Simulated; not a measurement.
# A CdS/ZnSe heterostructure: alignment and tunnelling, part 3 of 5

Aim: the band alignment of CdS/ZnSe and what a thin layer of the second crystal passes. The lead is CdS zinc blende(001) and the layer set into it ZnSe zinc blende(001), on a common net of side 4.059 Å (-3.4 % and +0.0 % against typed lattice constants near PBE's). Layer spacings come from each crystal relaxed along the normal on that net, and the joins take bond lengths estimated from both crystals. The first steps treat the bulk crystals alone.

PBE DFT, plane waves, PAW files (the session's first sound run).

So far, slowest decay in the lead, at its filling level (Å⁻¹): step 6 (transmission through the layer, stack CdS 12 / ZnSe 2 …) 0.0902.

## 7. Transmission through the layer, stack CdS 12 / ZnSe 6, barrier thickness 8.94 Å

Level of this step: PBE DFT, plane waves, PAW files; ballistic transmission by layer matching, the first crystal as both leads.

System of this step: CdS (12) / ZnSe (6). The cell holds 18 atoms: 6 Cd, 6 S, 3 Zn and 3 Se. Its edges and angles: a = 4.059 Å, b = 4.059 Å, c = 27.233 Å, α = 85.7°, β = 85.7°, γ = 90.0°. Regions: 0: CdS, 12 atoms (6 Cd and 6 S); 1: ZnSe, 6 atoms (3 Zn and 3 Se). The structure's axis is c.

A thicker layer on the same net, with the same lead.

Contents of input.yaml:

```yaml
crystal:
  lattice:
    - [4.059, 0.0, 0.0]
    - [0.0, 4.059, 0.0]
    - [2.0295, 2.0295, 27.0812304382]
  atoms:
    - { symbol: Cd, position: [0.0, 0.0, 0.0] }
    - { symbol: S, position: [0.4714733588, -0.0285266412, 0.0570532824] }
    - { symbol: Cd, position: [0.4429467176, 0.4429467176, 0.1141065649] }
    - { symbol: S, position: [-0.0855799236, 0.4144200764, 0.1711598473] }
    - { symbol: Cd, position: [-0.1141065649, -0.1141065649, 0.2282131297] }
    - { symbol: S, position: [0.3573667939, -0.1426332061, 0.2852664121] }
    - { symbol: Cd, position: [0.3288401527, 0.3288401527, 0.3423196946] }
    - { symbol: S, position: [-0.1996864885, 0.3003135115, 0.399372977] }
    - { symbol: Cd, position: [-0.2282131297, -0.2282131297, 0.4564262594] }
    - { symbol: S, position: [0.2432602291, -0.2567397709, 0.5134795418] }
    - { symbol: Cd, position: [0.2147335879, 0.2147335879, 0.5705328243] }
    - { symbol: S, position: [-0.3137930533, 0.1862069467, 0.6275861067] }
    - { symbol: Zn, position: [-0.3349963002, -0.3349963002, 0.6699926005] }
    - { symbol: Se, position: [0.1385892188, -0.3614107812, 0.7228215623] }
    - { symbol: Zn, position: [0.1121747379, 0.1121747379, 0.7756505242] }
    - { symbol: Se, position: [-0.414239743, 0.085760257, 0.8284794861] }
    - { symbol: Zn, position: [-0.440654224, -0.440654224, 0.881308448] }
    - { symbol: Se, position: [0.0329312951, -0.4670687049, 0.9341374098] }
kpoints:
  mp_grid: { grid: [6, 6, 1] }
scf:
  occupations: { method: fermi_dirac, width: 0.02585 }
  max_iter: 120
hamiltonian:
  xc: pbe
output:
  eigenvalues: true
  transmission:
    leads: [[5, 7]]
    kpoints: [[0.0, 0.0]]
    e_range: [-2.0, 2.5]
    de: 0.06
  write_potential: true
  write_density: true
  volumetric_format: npy
  elf: true
```

The run is started by

```bash
$ dft run input.yaml --threads 4 --pin off --max-ram 10240MiB --backend cpu --events-out ev --progress --plain --runs-dir out
```

Numbers of over 12 decimals in the logs are rounded to 6 here.

Log:

```text
[...]
Crystal: 18 atoms, lattice volume = 446.176 Å³
Basis set: ecut = 420 eV, 8807 PW (Γ)
Bands: 144, of which v1, the nominal top of the filled ones, is band 120 counted from 1 (119 counted from 0)
Symmetry: 1 space group operations
k-points: 20 of 36 (time reversal used)
[...]
SCF iter   1: F=—  HF=-81315.429236 eV  |F-HF|=—  |Δ(HF+E_count)|=         —  Δρ=7.05e-4  dr2=1.91e-2  ethr=1.77e-3  ⟨swp⟩=6.1  Hψ=10210  notcnv=0  defer=57
[...]
SCF iter   9: F=-81315.432434 eV  HF=-81315.432434 eV  |F-HF|=1.89e-8  |Δ(HF+E_count)|=   3.13e-9  Δρ=1.48e-6  dr2=1.33e-8  ethr=4.17e-11  ⟨swp⟩=3.2  Hψ=5539  notcnv=0
SCF 1 converged in 9 iterations: F = -81315.432434 eV  dr2 = 1.33e-8
[...]
transmission: 4 of 34 steps passed
transmission: 8 of 34 steps passed
[...]
transmission: 34 of 34 steps passed
SCF converged after 9 iterations
Free energy (F): -81315.432434 eV
[...]
Internal energy: -81315.432434 eV  (E = F + TS)
E sigma→0 (E₀):  -81315.432434 eV
Entropy (-TS):   -0.000000 eV (-0.000 meV/atom)
Fermi energy:    7.188249 eV
[...]
--- Band table (eV; the first three rows and the last of 20) ---
  k-point 0: bands = [... 116 lower, 6.2564, 6.3937, 6.7155, 6.8352, 7.5310, 8.4949, 8.5997, 9.6802, ... 20 higher]
  k-point 1: bands = [... 116 lower, 6.2151, 6.2562, 6.5057, 6.6506, 8.4791, 8.7825, 9.1448, 9.8247, ... 20 higher]
  k-point 2: bands = [... 116 lower, 6.0361, 6.0647, 6.1668, 6.4252, 9.2458, 9.3272, 9.4071, 9.5774, ... 20 higher]
  k-point 19: bands = [... 116 lower, 4.6558, 4.6785, 4.7414, 4.8341, 9.7981, 9.9649, 10.0688, 10.2913, ... 20 higher]
--- Transmission ---
  basis      : 145 plane waves across, 34 finite elements along
  points     : 1, as listed
[...]
channels       : 0.000000e0 a spin
[...]
slowest decay  : 0.0772 /Å at (0.0000, 0.0000)
  junction   : crystal 0 to crystal 0, 10.74 to 34.73 Å
    transmission   : 0.000000e0 a spin
[...]
```

Elapsed: 35 s, on 4 threads of Intel Xeon Platinum 8124M at 3.00GHz (Skylake/Cascade Lake), shared host; peak memory 2.2 GiB; 2.3 min of CPU time.

Numbers from this step:

| Item | Value |
| --- | --- |
| free energy | -81315.4324 eV |
| Fermi energy | 7.188 eV |
| potential step in the lower lead | 7.4 meV |

One spin. Table of transmission, mean over the listed wavevectors by energy, zero at the Fermi level:

| energy (eV) | transmission, mean over the listed wavevectors |
| --- | --- |
| -2.00 | 2.63 |
| -1.94 | 2.99 |
| -1.88 | 2.61 |
| -1.76 | 1.99 |
| -1.64 | 1.73 |
| -1.52 | 1.62 |
| -1.40 | 1.58 |
| -1.28 | 1.57 |
| -1.16 | 1.56 |
| -1.04 | 1.51 |
| -0.92 | 1.90 |
| -0.80 | 0.0406 |
| -0.68 | 0 |
| -0.56 | 0 |
| -0.44 | 0 |
| -0.32 | 0 |
| -0.20 | 0 |
| -0.08 | 0 |
| -0.02 | 0 |
| 0.04 | 0 |
| 0.16 | 0 |
| 0.34 | 0.457 |
| 0.46 | 0.630 |
| 0.58 | 0.730 |
| 0.70 | 0.793 |
| 0.82 | 0.837 |
| 0.94 | 0.868 |
| 1.06 | 0.893 |
| 1.18 | 0.914 |
| 1.30 | 0.933 |
| 1.42 | 0.950 |
| 1.54 | 0.965 |
| 1.66 | 0.979 |
| 1.78 | 0.990 |
| 1.90 | 0.996 |
| 1.96 | 0.997 |
| 2.02 | 0.997 |
| 2.14 | 0.989 |
| 2.26 | 0.968 |
| 2.38 | 0.925 |
| 2.50 | 0.828 |

Electrostatic potential energy in the ca plane at fractional y = 0.086, with atoms of Zn and Se within 0.2 Å of it. With pseudopotentials it is smooth inside the atoms' cores, unlike the true potential.

Ten even steps from '0' (-17 eV) to '9' (11 eV), each cell a mean:
```
00379999999998852236899999998777888999999888
12689999999999852236899999998645788899999999
66888999999999875457999999998656788889999999
88754689999999988788999999999877888899999999
98500168999999999999999998899999999999999999
98300048889999999999877887778999999999999877
98510058889999999998756775568999999999998532
78753579999999999998766775468999999999987300
35788899999999999999888887678999999999986200
01589999999999987789999998889999999999997410
00379999999999875468999999999999999999998743
```
Columns run along c (16.0 Å, from fractional 0.00 to 0.59 of the cell; values clipped at the 3rd and 97th percentile), rows up along a (4.1 Å).

ELF in the ca plane at fractional y = 0.086, with atoms of Zn and Se within 0.2 Å of it. It is the smooth field of the valence electrons, not physical close to the nuclei.

Ten even steps from '0' (0.01) to '9' (0.85), each cell a mean:
```
75311000002465313332100000147999621100111111
43223210001355313332100000258999731110000012
22367752000244212221111000158999731110000013
24899984100122211112343210136899631110000013
37998996210000000124777421113677521101100012
48987997311000000147898521111233210012221111
37998997311000000157999622221110000023431233
13799985210000000147999622221100000134532355
32368863100111111125888521211110000134532356
54223321001233211112566421112343100023432245
75311000001355312221222110125777411012221123
```
Columns run along c (16.0 Å, from fractional 0.00 to 0.59 of the cell), rows up along a (4.1 Å).

Valence density in the ca plane at fractional y = 0.086, with atoms of Zn and Se within 0.2 Å of it. It is the smooth field of the valence electrons, not physical close to the nuclei.

Values in e/Å³, 6 rows by 16 columns, each cell a mean:
```
 0  1  0  0  0  0  0  1  0  0  0  1  0  0  0  0
 0  1  0  0  0  0  0  1  1  0  0  0  3  3  0  0
 0  0  0  0  0  0  0  1  0  0  0  0  8 11  0  0
 0  0  0  0  0  1  1  0  0  0  0  0  1  1  0  0
 0  0  0  0  0  3  4  0  0  0  0  6  1  0  0  0
 0  0  0  0  0  1  1  0  0  0  0 12  1  0  0  0
```
Columns run along c (16.0 Å, from fractional 0.36 to 0.94 of the cell), rows up along a (4.1 Å). Atoms in or near the plane, at fractional coordinates: Zn at (0.78, 0.11), Se at (0.83, 0.59).

At the listed wavevectors the lead's channels close after -0.80 eV and open again at +0.22 eV (grid energies). At +0.42 eV, 0.2 eV over the upper of these grid energies, the mean transmission is 0.58, and at -1.00 eV it is 1.8. In the worse lead the potential repeats within 7.4 meV, which the program lets pass.

## 8. Transmission through the layer, stack CdS 12 / ZnSe 8, barrier thickness 11.8 Å

System of this step: CdS (12) / ZnSe (8). The cell holds 20 atoms: 6 Cd, 6 S, 4 Zn and 4 Se. Cell: a = 4.059 Å, b = 4.059 Å, c = 29.943 Å, α = 90.0°, β = 90.0°, γ = 90.0°. Regions: 0: CdS, 12 atoms (6 Cd and 6 S); 1: ZnSe, 8 atoms (4 Zn and 4 Se). The structure's axis is c.

A thicker layer on the same net, with the same lead.

Contents of input.yaml:

```yaml
crystal:
  lattice:
    - [4.059, 0.0, 0.0]
    - [0.0, 4.059, 0.0]
    - [0.0, 0.0, 29.9425770191]
  atoms:
    - { symbol: Cd, position: [0.0, 0.0, 0.0] }
    - { symbol: S, position: [0.5, 0.0, 0.0516012061] }
    - { symbol: Cd, position: [0.5, 0.5, 0.1032024122] }
    - { symbol: S, position: [0.0, 0.5, 0.1548036184] }
    - { symbol: Cd, position: [0.0, 0.0, 0.2064048245] }
    - { symbol: S, position: [0.5, 0.0, 0.2580060306] }
    - { symbol: Cd, position: [0.5, 0.5, 0.3096072367] }
    - { symbol: S, position: [0.0, 0.5, 0.3612084429] }
    - { symbol: Cd, position: [0.0, 0.0, 0.412809649] }
    - { symbol: S, position: [0.5, 0.0, 0.4644108551] }
    - { symbol: Cd, position: [0.5, 0.5, 0.5160120612] }
    - { symbol: S, position: [0.0, 0.5, 0.5676132674] }
    - { symbol: Zn, position: [0.0, 0.0, 0.6059673485] }
    - { symbol: Se, position: [0.5, 0.0, 0.653747915] }
    - { symbol: Zn, position: [0.5, 0.5, 0.7015284814] }
    - { symbol: Se, position: [0.0, 0.5, 0.7493090478] }
    - { symbol: Zn, position: [0.0, 0.0, 0.7970896143] }
    - { symbol: Se, position: [0.5, 0.0, 0.8448701807] }
    - { symbol: Zn, position: [0.5, 0.5, 0.8926507471] }
    - { symbol: Se, position: [0.0, 0.5, 0.9404313136] }
kpoints:
  mp_grid: { grid: [6, 6, 1] }
scf:
  occupations: { method: fermi_dirac, width: 0.02585 }
  max_iter: 120
hamiltonian:
  xc: pbe
output:
  eigenvalues: true
  transmission:
    leads: [[5, 7]]
    kpoints: [[0.0, 0.0]]
    e_range: [-2.0, 2.5]
    de: 0.06
  write_potential: true
  write_density: true
  volumetric_format: npy
```

Log:

```text
[...]
Crystal: 20 atoms, lattice volume = 493.318 Å³
Basis set: ecut = 420 eV, 9677 PW (Γ)
Bands: 161, of which v1, the nominal top of the filled ones, is band 134 counted from 1 (133 counted from 0)
Symmetry: 4 space group operations
[...]
k-points: 16 of 36
[...]
k-point 15: bands = [... 130 lower, 4.6639, 4.6820, 4.6887, 4.7852, 9.7795, 9.7894, 10.1993, 10.2273, ... 23 higher]
--- Transmission ---
  basis      : 145 plane waves across, 38 finite elements along
  points     : 1, as listed
[...]
channels       : 0.000000e0 a spin
[...]
slowest decay  : 0.0740 /Å at (0.0000, 0.0000)
  junction   : crystal 0 to crystal 0, 10.74 to 37.59 Å
    transmission   : 0.000000e0 a spin
[...]
[key lines of the parts left out:]
SCF converged after 9 iterations
Free energy (F): -90104.968134 eV
Fermi energy:    7.156221 eV
```

Elapsed: 35 s, on 4 threads; peak memory 2.4 GiB.

At the listed wavevectors the lead's channels close after -0.86 eV and open again at +0.22 eV (grid energies). At +0.42 eV, 0.2 eV over the upper of these grid energies, the mean transmission is 0.44, and at -1.06 eV it is 0.61. In the worse lead the potential repeats within 7.3 meV, which the program lets pass.

## 9. T(E) of the stack, stack CdS 12 / ZnSe 12, barrier thickness 17.52 Å

System of this step: CdS (12) / ZnSe (12). The cell holds 24 atoms: 6 Cd, 6 S, 6 Zn and 6 Se. Cell: a = 4.059 Å, b = 4.059 Å, c = 35.665 Å, α = 90.0°, β = 90.0°, γ = 90.0°. Regions: 0: CdS, 12 atoms (6 Cd and 6 S); 1: ZnSe, 12 atoms (6 Zn and 6 Se). The structure's axis is c.

A thicker layer on the same net, with the same lead.

Contents of input.yaml:

```yaml
crystal:
  lattice:
    - [4.059, 0.0, 0.0]
    - [0.0, 4.059, 0.0]
    - [0.0, 0.0, 35.6652701809]
  atoms:
    - { symbol: Cd, position: [0.0, 0.0, 0.0] }
    - { symbol: S, position: [0.5, 0.0, 0.0433215024] }
    - { symbol: Cd, position: [0.5, 0.5, 0.0866430049] }
    - { symbol: S, position: [0.0, 0.5, 0.1299645073] }
    - { symbol: Cd, position: [0.0, 0.0, 0.1732860097] }
    - { symbol: S, position: [0.5, 0.0, 0.2166075121] }
    - { symbol: Cd, position: [0.5, 0.5, 0.2599290146] }
    - { symbol: S, position: [0.0, 0.5, 0.303250517] }
    - { symbol: Cd, position: [0.0, 0.0, 0.3465720194] }
    - { symbol: S, position: [0.5, 0.0, 0.3898935218] }
    - { symbol: Cd, position: [0.5, 0.5, 0.4332150243] }
    - { symbol: S, position: [0.0, 0.5, 0.4765365267] }
    - { symbol: Zn, position: [0.0, 0.0, 0.5087364799] }
    - { symbol: Se, position: [0.5, 0.0, 0.5488503857] }
    - { symbol: Zn, position: [0.5, 0.5, 0.5889642916] }
    - { symbol: Se, position: [0.0, 0.5, 0.6290781974] }
    - { symbol: Zn, position: [0.0, 0.0, 0.6691921033] }
    - { symbol: Se, position: [0.5, 0.0, 0.7093060091] }
    - { symbol: Zn, position: [0.5, 0.5, 0.749419915] }
    - { symbol: Se, position: [0.0, 0.5, 0.7895338209] }
    - { symbol: Zn, position: [0.0, 0.0, 0.8296477267] }
    - { symbol: Se, position: [0.5, 0.0, 0.8697616326] }
    - { symbol: Zn, position: [0.5, 0.5, 0.9098755384] }
    - { symbol: Se, position: [0.0, 0.5, 0.9499894443] }
kpoints:
  mp_grid: { grid: [6, 6, 1] }
scf:
  occupations: { method: fermi_dirac, width: 0.02585 }
  max_iter: 120
hamiltonian:
  xc: pbe
output:
  eigenvalues: true
  dos: { projected: true, e_range: [-5, 7], de: 0.05 }
  transmission:
    leads: [[5, 7]]
    kpoints: [[0.0, 0.0]]
    e_range: [-2.0, 2.5]
    de: 0.06
  write_potential: true
  write_density: true
  volumetric_format: npy
checkpoint:
  write: b12.run
  compress: false
  write_wavefunctions: false
```

Log:

```text
[...]
Crystal: 24 atoms, lattice volume = 587.602 Å³
Basis set: ecut = 420 eV, 11527 PW (Γ)
Bands: 195, of which v1, the nominal top of the filled ones, is band 162 counted from 1 (161 counted from 0)
Symmetry: 4 space group operations
[...]
k-points: 16 of 36
[...]
--- Transmission ---
  basis      : 145 plane waves across, 45 finite elements along
  points     : 1, as listed
[...]
crystal 0  : Cd1S1, at the sites [5, 7], period 3.0901 Å, over 18.54 Å; its Hamiltonian steps by up to 13.0 meV
[...]
channels       : 0.000000e0 a spin
[...]
slowest decay  : 0.0701 /Å at (0.0000, 0.0000)
  junction   : crystal 0 to crystal 0, 10.89 to 43.47 Å
    transmission   : 0.000000e0 a spin
[...]
[key lines of the parts left out:]
SCF converged after 9 iterations
Free energy (F): -107684.039339 eV
Fermi energy:    7.099529 eV
```

The job ended after 54 s (4 threads; peak memory 3.2 GiB; 3.5 min of CPU time).

At the listed wavevectors the lead's channels close after -0.86 eV and open again at +0.16 eV (grid energies). At +0.36 eV, 0.2 eV over the upper of these grid energies, the mean transmission is 0.17, and at -1.06 eV it is 1.6. In the worse lead the potential repeats within 13 meV, which the program lets pass.

## 10. Side by side

Times are for 4 threads of Intel Xeon Platinum 8124M at 3.00GHz (Skylake/Cascade Lake), shared host. Results by setting:

| no. | barrier thickness (Å) | potential step in the lower lead (meV) | time | memory (GiB) |
| --- | --- | --- | --- | --- |
| 1 | 3.21 | 5.2 | 20 s | 1.5 |
| 2 | 8.94 | 7.4 | 35 s | 2.2 |
| 3 | 11.8 | 7.3 | 35 s | 2.4 |
| 4 | 17.52 | 13 | 54 s | 3.2 |

The runs together. The transmission, mean over the listed wavevectors by energy, zero at the Fermi level:

| energy (eV) | 3.21 | 8.94 | 11.8 | 17.52 |
| --- | --- | --- | --- | --- |
| -2.0000 | 1.55 | 2.63 | 1.64 | 2.97 |
| -1.9400 | 1.57 | 2.99 | 1.57 | 2.14 |
| -1.7600 | 1.62 | 1.99 | 1.72 | 1.60 |
| -1.5200 | 1.65 | 1.62 | 2.96 | 2.87 |
| -1.4600 | 1.65 | 1.60 | 2.82 | 2.29 |
| -1.2800 | 1.64 | 1.57 | 1.72 | 1.60 |
| -0.9800 | 1.30 | 1.88 | 0.487 | 1.73 |
| -0.7400 | 0.261 | 0 | 0 | 0 |
| -0.5000 | 0 | 0 | 0 | 0 |
| -0.2600 | 0 | 0 | 0 | 0 |
| -0.0200 | 0 | 0 | 0 | 0 |
| 0.2200 | 0 | 0.110 | 0.107 | 0.0559 |
| 0.5200 | 0.938 | 0.686 | 0.548 | 0.317 |
| 0.7600 | 0.967 | 0.817 | 0.723 | 0.550 |
| 1.0000 | 0.974 | 0.881 | 0.833 | 0.780 |
| 1.2400 | 0.975 | 0.924 | 0.912 | 0.943 |
| 1.4800 | 0.975 | 0.958 | 0.967 | 0.994 |
| 1.7200 | 0.974 | 0.985 | 0.993 | 0.984 |
| 1.7800 | 0.974 | 0.990 | 0.994 | 0.982 |
| 1.9600 | 0.974 | 0.997 | 0.986 | 0.988 |
| 2.0200 | 0.974 | 0.997 | 0.981 | 0.992 |
| 2.1400 | 0.973 | 0.989 | 0.966 | 0.999 |
| 2.2600 | 0.973 | 0.968 | 0.947 | 0.984 |
| 2.5000 | 0.968 | 0.828 | 0.866 | 0.726 |

## 11. Aligning the bands

This step: Band offsets by the line-up of averaged potentials, PBE DFT, plane waves, PAW files.

The middles of both crystals in the thickest stack are taken as bulk-like. The averaged potential there ties each bulk run's band edges to one scale.

Contents of align.yaml:

```yaml
offset:
  left: { bulk: { run: CdS.run }, window: [5.276, 11.324], period: 3.0901 }
  right: { bulk: { run: ZnSe.run }, window: [23.328, 29.051], period: 2.8613 }
  interface: { run: b12.run, axis: 3 }
```

The run is started by

```bash
$ dft align-bands align.yaml -- --threads 4 --pin off
```

Log:

```text
valence offset +0.486 eV, conduction offset +0.633 eV (right less left)
  left: levels by pbe on the potential of pbe; from 5.28 to 11.32 Å its average varies by 0.0093 eV and climbs by -0.0093; the bulk's density to 0.00 %
  right: levels by pbe on the potential of pbe; from 23.33 to 29.05 Å its average varies by 0.0037 eV and climbs by -0.0037; the bulk's density to 0.00 %
  line-up +0.2699 eV
```

Elapsed: 0.1 s, on 4 threads.

This step gave:

| Quantity | Value |
| --- | --- |
| valence-band offset | 0.4863 eV |
| conduction-band offset | 0.6330 eV |
| line-up of the mean potentials | 0.2699 eV |
| climb of the potential across the left window | -0.009277 eV |
| climb of the potential across the right window | -0.003675 eV |

The valence offset is +0.49 eV. Inside the windows the averaged potential varies by 0.0093 eV at most, within the program's limit of 0.03 eV. By hand: the valence edge lies +1.154 eV from the mean potential in the first crystal and +1.371 eV in the second, and the means differ by +0.270 eV across the join, so the offset is (+1.371) − (+1.154) + (+0.270) = +0.486 eV.

## 12. The alignment as a diagram

This step: Band alignment, PBE DFT, plane waves, PAW files.

No new run: the edges on one scale.

The band alignment (eV, zero at the valence edge of the left side):

|  | conduction bottom | valence top |
| --- | --- | --- |
| CdS (PBE) | 1.00 | 0.00 |
| ZnSe (PBE) | 1.63 | 0.49 |

[end of part 3 of 5]

[Logs are printed without paths, hosts, clocks, repeated set-up lines and the standing remarks that a program may print on its own settings, such as how far it seeks lower states.]

[Hosts, paths, dates, database ids (printed as entryN), source tags and the programs' standing remarks are cut or masked in the printed files.]
